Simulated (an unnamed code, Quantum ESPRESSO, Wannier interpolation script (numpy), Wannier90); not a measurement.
# Berry curvature and Hall response of 1T MoBr2 monolayer, part 2 of 3

Wanted: a Wannier model of 1T MoBr2 monolayer with spin–orbit coupling, checked against the run, and its Hall response.

Quantum ESPRESSO and Wannier90; PBE, plane waves, spinors with spin–orbit coupling; Wannier interpolation.

So far. Step 4 (The state with spin–orbit coupling): The run ends ferromagnetic, in the typed pattern.

**8. Wannier90**

Level of this step: PBE plane-wave DFT on spinors with spin-orbit coupling, PseudoDojo norm-conserving fully relativistic potentials; Wannier functions (Wannier90).

The subspace is chosen for smoothness across the zone with the frozen states kept; with no localisation steps the functions are the projections of the trial orbitals on that subspace.

File w.win:

```
num_wann = 28
num_bands = 94
exclude_bands = 1-8
dis_win_max = 18.63
dis_froz_max = 3.41
dis_num_iter = 100
dis_conv_tol = 1e-7
dis_mix_ratio = 0.8
num_iter = 0
conv_tol = 1e-6
conv_window = 4
num_print_cycles = 50
guiding_centres = true
spinors = true
spn_formatted = true
write_u_matrices = true
begin projections
f=0.000000,-0.000000,0.500000:s;d
f=0.333333,0.666667,0.595457:s;p
f=0.666667,0.333333,0.404543:s;p
end projections
begin unit_cell_cart
ang
 3.71810271 0.00000000 -0.00000000
 -1.85905135 3.21997140 0.00000000
 -0.00000000 0.00000000 16.16000000
end unit_cell_cart
begin atoms_frac
Mo 0.00000000 -0.00000000 0.50000000
Br 0.33333333 0.66666667 0.59545740
Br 0.66666667 0.33333333 0.40454260
end atoms_frac
mp_grid = 4 4 1
begin kpoints
 0.0000000000 0.0000000000 0.0000000000
 0.0000000000 0.2500000000 0.0000000000
 0.0000000000 0.5000000000 0.0000000000
 ... (the rest of the uniform mesh)
end kpoints
```

Run with:

```
OMP_NUM_THREADS=1 mpirun -n 4 wannier90.x w > wannier90.out
```

The program printed:

```text
[excerpt: banners, tables of k-points and intermediate centres left out]
                                    SYSTEM
                                    ------
                              Lattice Vectors (Ang)
                    a_1     3.718103   0.000000  -0.000000
                    a_2    -1.859051   3.219971   0.000000
                    a_3    -0.000000   0.000000  16.160000
                   Unit Cell Volume:     193.47050  (Ang^3)
                        Reciprocal-Space Vectors (Ang^-1)
                    b_1     1.689890   0.975659   0.000000
                    b_2    -0.000000   1.951317  -0.000000
                    b_3     0.000000   0.000000   0.388811
 *----------------------------------------------------------------------------*
 |   Site       Fractional Coordinate          Cartesian Coordinate (Ang)     |
 +----------------------------------------------------------------------------+
 | mo   1   0.00000   0.00000   0.50000   |    0.00000   0.00000   8.08000    |
 | br   1   0.33333   0.66667   0.59546   |   -0.00000   2.14665   9.62259    |
 | br   2   0.66667   0.33333   0.40454   |    1.85905   1.07332   6.53741    |
 *----------------------------------------------------------------------------*
                                ------------
                                K-POINT GRID
                                ------------
             Grid size =  4 x  4 x  1      Total points =   16
 *---------------------------------- MAIN ------------------------------------*
 |  Number of Wannier Functions               :                28             |
 |  Number of Objective Wannier Functions     :                28             |
[... cut ...]
 | Iter  Delta Spread     RMS Gradient      Spread (Ang^2)  |<-- CONV
 +--------------------------------------------------------------------+<-- CONV
 Initial State
      0     0.431E+02     0.0000000000       43.0939177298  <-- CONV
 Final State
  WF centre and spread    1  (  0.000000,  0.000000,  8.080000 )     3.17253815
  WF centre and spread    2  ( -0.000000,  0.000000,  8.080000 )     2.89001987
  WF centre and spread    3  ( -0.000000, -0.000000,  8.080000 )     1.34737481
  WF centre and spread    4  (  0.000000, -0.000000,  8.080000 )     1.57261257
  WF centre and spread    5  (  0.000000, -0.000000,  8.080000 )     1.40128471
  WF centre and spread    6  ( -0.000000, -0.000000,  8.080000 )     1.51451370
  WF centre and spread    7  ( -0.000000,  0.000000,  8.080000 )     1.40128009
  WF centre and spread    8  (  0.000000,  0.000000,  8.080000 )     1.51450877
  WF centre and spread    9  ( -0.000000,  0.000000,  8.080000 )     1.40101469
  WF centre and spread   10  ( -0.000000, -0.000000,  8.080000 )     1.58984666
  WF centre and spread   11  ( -0.000000, -0.000000,  8.080000 )     1.40101424
  WF centre and spread   12  ( -0.000000,  0.000000,  8.080000 )     1.58984579
  WF centre and spread   13  ( -0.000017,  2.146657,  9.617631 )     0.93270510
  WF centre and spread   14  ( -0.000017,  2.146657,  9.617853 )     0.92784227
  WF centre and spread   15  ( -0.000000,  2.146648,  9.646851 )     1.63355184
  WF centre and spread   16  ( -0.000000,  2.146648,  9.648810 )     1.53217476
  WF centre and spread   17  (  0.000016,  2.136102,  9.608825 )     1.53744259
  WF centre and spread   18  (  0.000016,  2.134358,  9.619561 )     1.52392758
  WF centre and spread   19  ( -0.000000,  2.157575,  9.608825 )     1.53745077
  WF centre and spread   20  ( -0.000000,  2.159373,  9.619561 )     1.52393713
  WF centre and spread   21  (  1.859068,  1.073314,  6.542369 )     0.93270510
  WF centre and spread   22  (  1.859068,  1.073314,  6.542147 )     0.92784226
  WF centre and spread   23  (  1.859052,  1.073324,  6.513149 )     1.63355184
  WF centre and spread   24  (  1.859052,  1.073324,  6.511190 )     1.53217475
  WF centre and spread   25  (  1.859035,  1.083869,  6.551175 )     1.53744248
  WF centre and spread   26  (  1.859035,  1.085613,  6.540439 )     1.52392749
  WF centre and spread   27  (  1.859052,  1.062397,  6.551175 )     1.53745069
  WF centre and spread   28  (  1.859052,  1.060598,  6.540439 )     1.52393708
  Sum of centres and spreads ( 14.872411, 25.759771,226.239999 )    43.09391778
         Spreads (Ang^2)       Omega I      =    34.427417344
        ================       Omega D      =     0.019001951
                               Omega OD     =     8.647498434
    Final Spread (Ang^2)       Omega Total  =    43.093917730
 Writing checkpoint file w.chk... done
 *---------------------------------------------------------------------------*
 |                               PLOTTING                                    |
 *---------------------------------------------------------------------------*
 All done: wannier90 exiting
```

Hardware: 4 MPI ranks of Arm Neoverse V2, shared host.

This step gave:

```yaml
gauge_invariant_spread: 34.43 Å²
diagonal_spread: 0.01900 Å²
off_diagonal_spread: 8.647 Å²
total_spread: 43.09 Å²
```

**9. Check of the interpolation**

Before any sum the model is held against the path.

File w.win:

```
(the same file with)
geninterp = true
```

Run with:

```
OMP_NUM_THREADS=1 postw90.x w > geninterp.out
```

The program printed:

```text
[excerpt: banners, tables of k-points and intermediate centres left out]
                                    SYSTEM
                                    ------
                              Lattice Vectors (Ang)
                    a_1     3.718103   0.000000  -0.000000
                    a_2    -1.859051   3.219971   0.000000
                    a_3    -0.000000   0.000000  16.160000
                   Unit Cell Volume:     193.47050  (Ang^3)
                        Reciprocal-Space Vectors (Ang^-1)
                    b_1     1.689890   0.975659   0.000000
                    b_2    -0.000000   1.951317  -0.000000
                    b_3     0.000000   0.000000   0.388811
 *----------------------------------------------------------------------------*
 |   Site       Fractional Coordinate          Cartesian Coordinate (Ang)     |
 +----------------------------------------------------------------------------+
 | mo   1   0.00000   0.00000   0.50000   |    0.00000   0.00000   8.08000    |
 | br   1   0.33333   0.66667   0.59546   |   -0.00000   2.14665   9.62259    |
 | br   2   0.66667   0.33333   0.40454   |    1.85905   1.07332   6.53741    |
 *----------------------------------------------------------------------------*
 *-------------------------------- POSTW90 -----------------------------------*
 |  Number of Wannier Functions               :                28             |
 |  Number of electrons per state             :                 1             |
 |  Scissor shift applied to conduction bands :             0.000             |
 |  Number of valence bands                   :       not defined             |
 |  Fermi energy (eV)                         :             0.000             |
 |  Output verbosity (1=low, 5=high)          :                 1             |
[... cut ...]
 *----------------------------------------------------------------------------*
 *----------------------------------------------------------------------------*
 *------------------------Generic Band Interpolation--------------------------*
 |  Compute Properties at given k-points      :                 T             |
 |  Calculate band gradients                  :                 F             |
 |  Write data into a single file             :                 T             |
 *----------------------------------------------------------------------------*
 *---------------------------------- K-MESH ----------------------------------*
 +----------------------------------------------------------------------------+
 |                    Distance to Nearest-Neighbour Shells                    |
 |                    ------------------------------------                    |
 |          Shell             Distance (Ang^-1)          Multiplicity         |
 |          -----             -----------------          ------------         |
 +----------------------------------------------------------------------------+
 | The b-vectors are chosen automatically                                     |
 | The following shells are used:                       1,  2                 |
 +----------------------------------------------------------------------------+
 |                        Shell   # Nearest-Neighbours                        |
 |                        -----   --------------------                        |
 |                          1               2                                 |
 |                          2               6                                 |
 +----------------------------------------------------------------------------+
 | Completeness relation is fully satisfied [Eq. (B1), PRB 56, 12847 (1997)]  |
 +----------------------------------------------------------------------------+
 |                  b_k Vectors (Ang^-1) and Weights (Ang^2)                  |
 |                  ----------------------------------------                  |
 |            No.         b_k(x)      b_k(y)      b_k(z)        w_b           |
 |            ---        --------------------------------     --------        |
 +----------------------------------------------------------------------------+
 |                           b_k Directions (Ang^-1)                          |
 |                           -----------------------                          |
 |            No.           x           y           z                         |
 |            ---        --------------------------------                     |
 +----------------------------------------------------------------------------+
 Reading restart information from file w.chk :
 written on   at 23:13:59 ... done
 *---------------------------------------------------------------------------*
 |                      Generic Band Interpolation routines                  |
 *---------------------------------------------------------------------------*
 |                                All done.                                  |
 *---------------------------------------------------------------------------*
 *===========================================================================*
 *===========================================================================*
 All done: postw90 exiting
```

1 MPI rank.

Wannier model against the run's bands. The electronic bands at the labelled points (eV, zero at the Fermi level; # counts the bands kept):

```csv
point,#11,#12,#13,#14,#15,#16,#17,#18
Γ,-1.58,-1.57,-1.28,-0.28,-0.28,0.05,1.02,1.15
halfway,-1.83,-0.88,-0.71,-0.58,0.55,0.68,0.74,1.10
M,-2.16,-1.03,-0.57,-0.32,1.08,1.31,1.40,1.82
halfway,-1.60,-0.62,-0.51,-0.38,0.95,1.08,1.16,1.69
K,-1.08,-0.78,-0.65,0.53,0.60,0.73,1.27,1.30
halfway,-1.43,-1.19,-0.48,-0.07,-0.01,0.83,1.01,1.12
Γ,-1.58,-1.57,-1.28,-0.28,-0.28,0.05,1.02,1.15
```

The same for DFT:

```csv
point,#11,#12,#13,#14,#15,#16,#17,#18
Γ,-1.58,-1.57,-1.28,-0.28,-0.28,0.05,1.02,1.15
M,-2.16,-1.03,-0.57,-0.32,1.08,1.31,1.40,1.82
K,-1.08,-0.77,-0.63,0.50,0.61,0.73,1.26,1.27
Γ,-1.58,-1.57,-1.28,-0.28,-0.28,0.05,1.02,1.15
```

This step gave:

- miss along the path near the Fermi energy, r.m.s.: 0.0174 eV
- miss along the path near the Fermi energy, largest: 0.0765 eV

**10. Hall conductivity by postw90**

postw90 sums the same curvature point by point at zero temperature, here on a coarse mesh as a check of size and sign.

File w.win:

```
(the same file with)
berry = true
berry_task = ahc
berry_kmesh = 48 48 1
fermi_energy_min = 0.2669
fermi_energy_max = 2.2669
fermi_energy_step = 0.1
```

Run with:

```
OMP_NUM_THREADS=1 mpirun -n 4 postw90.x w > ahc.out
```

The program printed:

```text
[excerpt: banners, tables of k-points and intermediate centres left out]
                                    SYSTEM
                                    ------
                              Lattice Vectors (Ang)
                    a_1     3.718103   0.000000  -0.000000
                    a_2    -1.859051   3.219971   0.000000
                    a_3    -0.000000   0.000000  16.160000
                   Unit Cell Volume:     193.47050  (Ang^3)
                        Reciprocal-Space Vectors (Ang^-1)
                    b_1     1.689890   0.975659   0.000000
                    b_2    -0.000000   1.951317  -0.000000
                    b_3     0.000000   0.000000   0.388811
 *----------------------------------------------------------------------------*
 |   Site       Fractional Coordinate          Cartesian Coordinate (Ang)     |
 +----------------------------------------------------------------------------+
 | mo   1   0.00000   0.00000   0.50000   |    0.00000   0.00000   8.08000    |
 | br   1   0.33333   0.66667   0.59546   |   -0.00000   2.14665   9.62259    |
 | br   2   0.66667   0.33333   0.40454   |    1.85905   1.07332   6.53741    |
 *----------------------------------------------------------------------------*
 *-------------------------------- POSTW90 -----------------------------------*
 |  Number of Wannier Functions               :                28             |
 |  Number of electrons per state             :                 1             |
 |  Scissor shift applied to conduction bands :             0.000             |
 |  Number of valence bands                   :       not defined             |
 |  Fermi energy     :      21 steps from    0.267 to    2.267 eV             |
 |  Output verbosity (1=low, 5=high)          :                 1             |
[... cut ...]
 ==========     0.0011     0.0066   388.8424
 Fermi energy (ev):    1.2669
  Points triggering refinement:    0( 0.00%)
 AHC (S/cm)       x          y          z
 ==========     0.0010     0.0167    78.8411
 Fermi energy (ev):    1.3669
  Points triggering refinement:    0( 0.00%)
 AHC (S/cm)       x          y          z
 ==========    -0.0027     0.0154    17.8653
 Fermi energy (ev):    1.4669
  Points triggering refinement:    0( 0.00%)
 AHC (S/cm)       x          y          z
 ==========     0.0042     0.0024   -25.8908
 Fermi energy (ev):    1.5669
  Points triggering refinement:    0( 0.00%)
 AHC (S/cm)       x          y          z
 ==========    -0.0015    -0.0041   -44.7665
 Fermi energy (ev):    1.6669
  Points triggering refinement:    0( 0.00%)
 AHC (S/cm)       x          y          z
 ==========    -0.0190    -0.0227   -60.6335
 Fermi energy (ev):    1.7669
  Points triggering refinement:    0( 0.00%)
 AHC (S/cm)       x          y          z
 ==========    -0.0064    -0.0226   -42.2442
 Fermi energy (ev):    1.8669
  Points triggering refinement:    2( 0.09%)
 AHC (S/cm)       x          y          z
 ==========     0.0004    -0.0315    -9.4266
 Fermi energy (ev):    1.9669
  Points triggering refinement:    6( 0.26%)
 AHC (S/cm)       x          y          z
 ==========    -0.0005    -0.0259  -156.4959
 Fermi energy (ev):    2.0669
  Points triggering refinement:    0( 0.00%)
 AHC (S/cm)       x          y          z
 ==========    -0.0288    -0.0880  -129.5339
 Fermi energy (ev):    2.1669
  Points triggering refinement:   28( 1.22%)
 AHC (S/cm)       x          y          z
 ==========     0.0742     0.0059   243.3331
 Fermi energy (ev):    2.2669
  Points triggering refinement:    0( 0.00%)
 AHC (S/cm)       x          y          z
 ==========     0.0196     0.0203  -225.4253
 *===========================================================================*
 *===========================================================================*
 All done: postw90 exiting
```

Hardware: 4 MPI ranks.

T = 0 K, mesh [48, 48, 1]. Anomalous Hall conductivity, xy against shift of the Fermi energy, zero at the Fermi energy typed for the model:

```csv
shift of the Fermi energy (eV),"anomalous Hall conductivity, xy (e²/h)"
-1.000,-0.034
-0.900,0.042
-0.800,0.234
-0.700,0.429
-0.600,1.16
-0.500,0.384
-0.400,-0.025
-0.300,0.005
-0.200,0.043
-0.100,1.62
0.000,0.329
0.100,0.075
0.200,-0.108
0.300,-0.187
0.400,-0.253
0.500,-0.176
0.600,-0.039
0.700,-0.653
0.800,-0.54
0.900,1.01
1.000,-0.94
```

The scan is centred on the Fermi energy typed for the model. At zero temperature and on this coarse mesh it is a rough check: at zero shift it gives 0.329 against 0.302 from the script's dense sum.

[end of part 2 of 3]

[Logs and program files are shortened in this print: banners, set-up blocks, solver, clock and traceback lines can be left out without a mark of their own.]

[Logs are printed without paths, hosts, clocks, repeated set-up lines and the standing remarks that a program may print on its own settings, such as how far it seeks lower states.]

[Hosts, paths, dates, database ids (printed as entryN), source tags and the programs' standing remarks are cut or masked in the printed files.]

[Where a cell is said to come from a database of computed structures, the database is the Materials Project.]

[Lattice constants of own cells that a recipe calls measured were typed without a cited source.]

[This study's Quantum ESPRESSO runs used version 7.5.]
